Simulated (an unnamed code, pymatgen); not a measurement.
# Powder pattern of GaCu₂IrSe₄

Space group I-42m (no. 121), a = 5.5271 Å, c = 11.0452 Å.

| site | atom | x | y | z |
| --- | --- | --- | --- | --- |
| 2a | Ir | 0 | 0 | 0 |
| 8i | Se | 0.2428 | 0.7572 | 0.1304 |
| 2b | Ga | 1/2 | 1/2 | 0 |
| 4d | Cu | 1/2 | 0 | 1/4 |

The structure is made up (other elements in a known structure type) and was relaxed with DFT (PBEsol) in that symmetry; it need not be stable.

Give the powder pattern for neutrons of λ = 1.1545 Å (absorption by Ir left out), 2θ from 2° to 40° (lines of intensity 2 or more; no thermal factor).

```tsv
2θ (°)	d (Å)	I	hkl
13.413	4.9428	2.1	101
20.850	3.1902	100.0	112
34.363	1.9541	38.5	220
34.378	1.9533	76.5	204
```

The strongest lines are 112 at 20.85°, 204 at 34.38° and 220 at 34.36°. These are simulated lines (pymatgen; kinematic powder neutron diffraction, constant wavelength, bound coherent scattering lengths of natural elements, Lorentz factor 1/(sin² θ cos θ), nuclear scattering alone).

Intensity goes as |F|² × multiplicity × Lorentz factor, with F = Σ b exp(−B s²) × Σ exp 2πi(hx + ky + lz) over the elements, s = sin θ/λ (b in fm):

| hkl | s (Å⁻¹) | Ir: b·T × phase sum | Se: b·T × phase sum | Ga: b·T × phase sum | Cu: b·T × phase sum | abs F | m | L | I |
| --- | --- | --- | --- | --- | --- | --- | --- | --- | --- |
| 112 | 0.157 | 10.60 × (2.00) | 7.97 × (0.00+7.97i) | 7.29 × (2.00) | 7.72 × (4.00) | 92.0 | 8 | 31.1 | 100.0 |
| 101 | 0.101 | 10.60 × (2.00) | 7.97 × (0.25) | 7.29 × (-2.00) | 7.72 × (0.00) | 8.6 | 8 | 73.8 | 2.1 |
| 220 | 0.256 | 10.60 × (2.00) | 7.97 × (7.93) | 7.29 × (2.00) | 7.72 × (4.00) | 129.9 | 4 | 12.0 | 38.5 |

For 112, |F| is 71 % of what all atoms in phase would give; for 101 it is 7 %.

What the underlying runs cost (GaCu2IrSe4), all on 4 threads of Intel Xeon Platinum 8581C at 2.10GHz (Emerald Rapids), shared host:

| program | run | level | atoms | k-mesh | cutoff | wall time |
| --- | --- | --- | --- | --- | --- | --- |
| pymatgen | neutron powder pattern | – | – | – | – | 1.4 s |
| unnamed code | cell relaxation | PBEsol, spin-polarised | 8 | 7×7×7 | 420 eV | 2.1 min |

[Logs are printed without paths, hosts, clocks, repeated set-up lines and the standing remarks that a program may print on its own settings, such as how far it seeks lower states.]

[A formula made up here can match a known compound.]
